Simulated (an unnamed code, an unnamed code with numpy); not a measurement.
# Band extrema and thermoelectric coefficients of AlGaN2 ([0001] superlattice of 2 + 2 bilayers, cell built by hand), part 3 of 3

How do electrons and holes move in AlGaN2 ([0001] superlattice of 2 + 2 bilayers, cell built by hand)? Find the band edges, their curvature and the transport coefficients against doping.

unnamed code; DFT r2SCAN, scalar-relativistic, plane waves, PAW; PAW set soft_1.

So far, gap on the ground-state mesh (eV): 3.27 in steps 2, 3, 4, 5 and 7.

The structure was built from a prototype and need not be the compound's stable phase.

## Step 8: Transport from the interpolated bands

Boltzmann transport with one relaxation time: doping only moves the chemical potential, and τ drops out of the Seebeck and Hall coefficients.

This step: DFT r2SCAN, scalar-relativistic, plane waves, PAW; PAW set soft_1 (unnamed code with numpy post-processing).

Numbers from this step:

* hole density-of-states mass at 300 K: 3.43 m_e, all valleys
* electron density-of-states mass at 300 K: 0.264 m_e, all valleys; rough where light
* gap used: 3.267 eV

Rigid bands, constant relaxation time; rows that the mesh does not resolve are left out; y agrees with x. Transport, by row, the first 40 of 45 rows:

| T (K) | doping (cm^-3, + holes) | mu - E_VBM (eV) | S x (uV/K) | S z (uV/K) | sigma/tau x (1/(Ω m s)) | sigma/tau z (1/(Ω m s)) | kappa_e/tau x (W/(m K s)) | kappa_e/tau z (W/(m K s)) | S² sigma/tau x (W/(m K² s)) | S² sigma/tau z (W/(m K² s)) | R_H, B along z (cm³/C) | Lorenz number (1e-8 V²/K²) | conductivity mass (m_e) | minority/majority carriers | mean S with tau ~ 1/DOS (uV/K) |
| --- | --- | --- | --- | --- | --- | --- | --- | --- | --- | --- | --- | --- | --- | --- | --- |
| 300 | -1.00e21 | 4.245 | -7.9 | 5.6 | 5.77e19 | 2.54e19 | 4.26e14 | 1.83e14 | 3.56e9 | 7.94e8 | -0.00628 | 2.45 | 0.6 | 7.90e-73 | -1.7 |
| 300 | -3.00e20 | 3.795 | -19.1 | -16.9 | 2.37e19 | 2.24e19 | 1.67e14 | 1.58e14 | 8.67e9 | 6.43e9 | -0.0206 | 2.35 | 0.364 | 9.30e-65 | -7.7 |
| 300 | -1.00e20 | 3.541 | -37.3 | -38.4 | 9.18e18 | 8.88e18 | 6.50e13 | 6.44e13 | 1.28e10 | 1.31e10 | -0.0624 | 2.38 | 0.31 | 5.30e-60 | -22.3 |
| 300 | -3.00e18 | 3.271 | -231.7 | -234.6 | 3.21e17 | 2.92e17 | 1.83e12 | 1.70e12 | 1.72e10 | 1.61e10 | -2.08 | 1.91 | 0.271 | 5.90e-54 | -193.7 |
| 300 | -1.00e18 | 3.237 | -321.9 | -324.4 | 1.08e17 | 9.78e16 | 5.98e11 | 5.58e11 | 1.11e10 | 1.03e10 | -6.23 | 1.87 | 0.27 | 6.50e-53 | -280.7 |
| 300 | -1.00e17 | 3.176 | -518.2 | -520.4 | 1.08e16 | 9.80e15 | 5.93e10 | 5.54e10 | 2.90e9 | 2.65e9 | -62.3 | 1.85 | 0.269 | 7.20e-51 | -475.5 |
| 300 | 1.00e17 | 0.1906 | 827 | 775.1 | 2.70e15 | 8.48e13 | 1.17e10 | 4.77e8 | 1.84e9 | 51000000 | 109 | 1.45 | 1.54 | 7.20e-51 | 815.7 |
| 300 | 1.00e18 | 0.131 | 628.5 | 576.8 | 2.70e16 | 8.47e14 | 1.17e11 | 4.77e9 | 1.06e10 | 2.82e8 | 10.9 | 1.45 | 1.54 | 7.20e-53 | 617.3 |
| 300 | 3.00e18 | 0.1025 | 533.8 | 482.3 | 8.09e16 | 2.53e15 | 3.50e11 | 1.43e10 | 2.31e10 | 5.89e8 | 3.64 | 1.45 | 1.54 | 8.00e-54 | 522.7 |
| 300 | 1.00e19 | 0.0709 | 430 | 379.3 | 2.70e17 | 8.34e15 | 1.17e12 | 4.80e10 | 4.99e10 | 1.20e9 | 1.09 | 1.46 | 1.54 | 7.00e-55 | 419 |
| 300 | 3.00e19 | 0.0411 | 335.2 | 286.9 | 8.11e17 | 2.41e16 | 3.56e12 | 1.46e11 | 9.11e10 | 1.99e9 | 0.361 | 1.47 | 1.54 | 7.40e-56 | 324.5 |
| 300 | 1.00e20 | 0.0051 | 231.2 | 192.6 | 2.71e18 | 7.18e16 | 1.24e13 | 5.10e11 | 1.45e11 | 2.66e9 | 0.107 | 1.53 | 1.54 | 5.50e-57 | 221.4 |
| 300 | 3.00e20 | -0.0382 | 137.6 | 133.2 | 8.10e18 | 1.73e17 | 4.12e13 | 1.70e12 | 1.53e11 | 3.07e9 | 0.034 | 1.71 | 1.55 | 3.50e-58 | 128.5 |
| 300 | 1.00e21 | -0.1292 | 55.2 | 163.3 | 2.48e19 | 6.86e17 | 1.62e14 | 8.80e12 | 7.55e10 | 1.83e10 | 0.00857 | 2.21 | 1.68 | 3.10e-60 | 43.7 |
| 600 | -1.00e21 | 4.242 | -19.1 | 11.6 | 5.76e19 | 2.52e19 | 8.22e14 | 3.61e14 | 2.11e10 | 3.42e9 | -0.00626 | 2.38 | 0.601 | 8.60e-37 | -2.5 |
| 600 | -3.00e20 | 3.789 | -40.1 | -31.7 | 2.32e19 | 2.17e19 | 3.32e14 | 2.87e14 | 3.73e10 | 2.18e10 | -0.0209 | 2.32 | 0.372 | 1.80e-32 | -10.5 |
| 600 | -1.00e20 | 3.532 | -74.8 | -75.1 | 9.01e18 | 8.77e18 | 1.20e14 | 1.14e14 | 5.04e10 | 4.94e10 | -0.0627 | 2.21 | 0.316 | 7.90e-30 | -44.1 |
| 600 | -3.00e19 | 3.373 | -140.7 | -143.5 | 2.93e18 | 2.79e18 | 3.54e13 | 3.37e13 | 5.80e10 | 5.74e10 | -0.209 | 2.02 | 0.294 | 5.70e-28 | -99.6 |
| 600 | -1.00e19 | 3.284 | -220.8 | -224.2 | 1.01e18 | 9.45e17 | 1.15e13 | 1.09e13 | 4.91e10 | 4.75e10 | -0.626 | 1.9 | 0.286 | 9.60e-27 | -177.1 |
| 600 | -3.00e18 | 3.21 | -318.9 | -322.4 | 3.06e17 | 2.85e17 | 3.38e12 | 3.20e12 | 3.11e10 | 2.97e10 | -2.09 | 1.85 | 0.283 | 1.30e-25 | -273.7 |
| 600 | -1.00e18 | 3.149 | -411.8 | -415.4 | 1.02e17 | 9.53e16 | 1.12e12 | 1.06e12 | 1.73e10 | 1.64e10 | -6.26 | 1.84 | 0.282 | 1.30e-24 | -366 |
| 600 | -1.00e17 | 3.029 | -609.5 | -613 | 1.02e16 | 9.54e15 | 1.12e11 | 1.06e11 | 3.80e9 | 3.58e9 | -62.6 | 1.83 | 0.282 | 1.30e-22 | -563.4 |
| 600 | 1.00e17 | 0.4244 | 886.8 | 992.5 | 2.58e15 | 9.28e13 | 2.27e10 | 2.42e9 | 2.03e9 | 91400000 | 97.6 | 1.52 | 1.61 | 1.30e-22 | 871.7 |
| 600 | 1.00e18 | 0.3053 | 688.4 | 794.2 | 2.58e16 | 9.28e14 | 2.27e11 | 2.42e10 | 1.22e10 | 5.85e8 | 9.76 | 1.52 | 1.61 | 1.30e-24 | 673.3 |
| 600 | 3.00e18 | 0.2483 | 593.8 | 699.8 | 7.75e16 | 2.78e15 | 6.82e11 | 7.26e10 | 2.73e10 | 1.36e9 | 3.25 | 1.52 | 1.61 | 1.50e-25 | 578.6 |
| 600 | 1.00e19 | 0.1857 | 490 | 596.9 | 2.58e17 | 9.29e15 | 2.28e12 | 2.42e11 | 6.20e10 | 3.31e9 | 0.975 | 1.52 | 1.61 | 1.30e-26 | 474.9 |
| 600 | 3.00e19 | 0.1276 | 395.4 | 504.8 | 7.74e17 | 2.79e16 | 6.87e12 | 7.24e11 | 1.21e11 | 7.12e9 | 0.324 | 1.53 | 1.61 | 1.40e-27 | 380.2 |
| 600 | 1.00e20 | 0.061 | 291.8 | 409.6 | 2.57e18 | 9.43e16 | 2.34e13 | 2.40e12 | 2.19e11 | 1.58e10 | 0.0961 | 1.56 | 1.62 | 1.20e-28 | 276.5 |
| 600 | 3.00e20 | -0.0086 | 198.4 | 334.9 | 7.60e18 | 3.03e17 | 7.37e13 | 7.06e12 | 2.99e11 | 3.40e10 | 0.031 | 1.66 | 1.64 | 1.00e-29 | 182.3 |
| 600 | 1.00e21 | -0.1189 | 105.1 | 252.1 | 2.37e19 | 1.61e18 | 2.75e14 | 2.43e13 | 2.62e11 | 1.02e11 | 0.00819 | 1.95 | 1.72 | 3.70e-31 | 85.9 |
| 900 | -3.00e20 | 3.777 | -60.3 | -44.4 | 2.29e19 | 2.07e19 | 4.74e14 | 3.65e14 | 8.31e10 | 4.09e10 | -0.021 | 2.2 | 0.381 | 1.40e-21 | -17.7 |
| 900 | -1.00e20 | 3.516 | -107.5 | -104.9 | 8.79e18 | 8.48e18 | 1.67e14 | 1.49e14 | 1.02e11 | 9.34e10 | -0.0629 | 2.06 | 0.324 | 1.20e-19 | -65.6 |
| 900 | -3.00e19 | 3.342 | -186 | -187.1 | 2.82e18 | 2.70e18 | 4.92e13 | 4.51e13 | 9.77e10 | 9.45e10 | -0.21 | 1.91 | 0.304 | 3.90e-18 | -138.6 |
| 900 | -1.00e19 | 3.231 | -272 | -273.9 | 9.64e17 | 9.16e17 | 1.61e13 | 1.49e13 | 7.13e10 | 6.87e10 | -0.629 | 1.84 | 0.297 | 4.90e-17 | -222.6 |
| 900 | -3.00e18 | 3.128 | -372.4 | -374.6 | 2.92e17 | 2.76e17 | 4.81e12 | 4.43e12 | 4.05e10 | 3.88e10 | -2.09 | 1.82 | 0.295 | 6.10e-16 | -322.3 |
| 900 | -1.00e18 | 3.04 | -466.1 | -468.4 | 9.75e16 | 9.22e16 | 1.60e12 | 1.47e12 | 2.12e10 | 2.02e10 | -6.28 | 1.81 | 0.294 | 5.70e-15 | -415.8 |
| 900 | -1.00e17 | 2.86 | -664.1 | -666.5 | 9.76e15 | 9.23e15 | 1.60e11 | 1.47e11 | 4.31e9 | 4.10e9 | -62.8 | 1.8 | 0.294 | 5.80e-13 | -613.7 |
| 900 | 1.00e17 | 0.6749 | 927.7 | 1069 | 2.43e15 | 1.63e14 | 3.39e10 | 3.62e9 | 2.09e9 | 1.87e8 | 90 | 1.58 | 1.68 | 5.80e-13 | 905.8 |
| 900 | 1.00e18 | 0.4962 | 729.3 | 870.8 | 2.43e16 | 1.63e15 | 3.40e11 | 3.62e10 | 1.29e10 | 1.24e9 | 9 | 1.58 | 1.68 | 5.80e-15 | 707.4 |
| 900 | 3.00e18 | 0.4109 | 634.7 | 776.1 | 7.30e16 | 4.90e15 | 1.02e12 | 1.09e11 | 2.94e10 | 2.95e9 | 3 | 1.58 | 1.68 | 6.50e-16 | 612.7 |

Mean of the diagonal. The Seebeck coefficient by p-type doping:

| p-type doping (cm^-3) | 300 K (μV/K) | 600 K (μV/K) | 900 K (μV/K) |
| --- | --- | --- | --- |
| 1.0e17 | 810 | 922 | 975 |
| 1.0e18 | 611 | 724 | 776 |
| 3.0e18 | 517 | 629 | 682 |
| 1.0e19 | 413 | 526 | 578 |
| 3.0e19 | 319 | 432 | 484 |
| 1.0e20 | 218 | 331 | 380 |
| 3.0e20 | 136 | 244 | 287 |
| 1.0e21 | 91.2 | 154 | 184 |

The density of states has structure finer than the step of the table below, so its rows give means over 0.25 eV, whole bins alone (the curve runs from -1.5 to 4.74 eV). Peaks (eV: height): -1.380: 9.65.

Density of states against energy, zero at the valence-band maximum; means over each step:

energy (eV), density of states (states/eV/cell) and a bar:
```
    -1.25       6.62 ##############################
    -1.00       4.31 ####################
    -0.75       2.92 #############
    -0.50       1.87 ########
    -0.25       1.01 #####
     0.00       0.33 #
     0.25       0.00 
     0.50       0.00 
     0.75       0.00 
     1.00       0.00 
     1.25       0.00 
     1.50       0.00 
     1.75       0.00 
     2.00       0.00 
     2.25       0.00 
     2.50       0.00 
     2.75       0.00 
     3.00       0.00 
     3.25       0.01 
     3.50       0.05 
     3.75       0.08 
     4.00       0.13 #
     4.25       0.17 #
     4.50       0.21 #
```

Settings: bands on 18×18×4 points, 797 star functions (5 a point), sums on 90×90×24; no shift of the gap.

The thermal density-of-states mass of electrons, 0.26 mₑ, agrees with 0.25 mₑ from the curvature and the valley count.

## Step 9: What came out

```json
{
 "gap": "3.267 eV, direct",
 "valence-band maximum": "Γ",
 "conduction-band minimum": "Γ",
 "electron masses (mₑ)": "0.251, 0.251, 0.253",
 "hole masses along [100], from the top branch down (mₑ)": "1.75, 0.245",
 "hole masses along [001], from the top branch down (mₑ)": "9.57, 9.57",
 "Seebeck coefficient at 300 K, p-type 1e19 cm⁻³ (x, y, z)": "430, 430, 379 µV/K"
}
```

What this shows: AlGaN2 ([0001] superlattice of 2 + 2 bilayers, cell built by hand) has a direct gap of 3.27 eV at this level, from Γ to Γ, with conductivity masses of 0.25 mₑ (from the curvature) for electrons and 1.5 mₑ (thermal average) for holes. The conduction valley is nearly isotropic. The valence top is 2-fold degenerate, so holes have several branches whose masses depend on direction. At 1e20 cm⁻³ and 300 K the power factor over τ is larger for holes, by a factor of 7.6; equal relaxation times are assumed, which favours heavy bands. Between 1e17 and 1e18 cm⁻³ the Seebeck coefficient of holes falls by 198 µV/K, the (k/e) ln 10 = 198 µV/K a decade of a non-degenerate gas. At 300 K and 1e18 cm⁻³ the holes give a Lorenz number of 1.45e-8 V²/K², against 1.86e-8 for one parabolic band: bands that are flat along one direction or narrow against kT pull it down (1.49e-8 in two dimensions). Semilocal functionals usually give gaps that are too small, and light masses that are too light along with them. Spin–orbit coupling is left out, which can shift and split bands of the heavier elements. The PAW files were made for PBE, whichever functional acts on the valence electrons. The cell was built by hand with ideal stacking and relaxed free-standing, without a substrate.

Measured cost of this study's runs, whether or not they are used above (unnamed code, r2SCAN, AlGaN2, 8 atoms, cutoff 600 eV), all on 4 threads of Arm Neoverse V1, shared host:

| run | k-mesh | dense mesh | runs | wall time |
| --- | --- | --- | --- | --- |
| SCF | 6×6×2 | – | 1 | 5.4 s |
| cell relaxation | 9×9×2 | – | 3 | 21 to 41 s each |
| SCF, dense-mesh levels and bands, from a saved state | 9×9×2 | 18×18×4 | 1 | 34 s |
| SCF and states at listed k-points, from a saved state | 9×9×2 | – | 1 | 23 s |

Each time is that of one step. Some steps read the files of earlier runs, which need not all be listed here.

[Launcher and loader lines and one remark on files are left out of these logs.]

[Logs are printed without paths, hosts, clocks, repeated set-up lines and the standing remarks that a program may print on its own settings, such as how far it seeks lower states.]

[Hosts, paths, dates, database ids (printed as entryN), source tags and the programs' standing remarks are cut or masked in the printed files.]
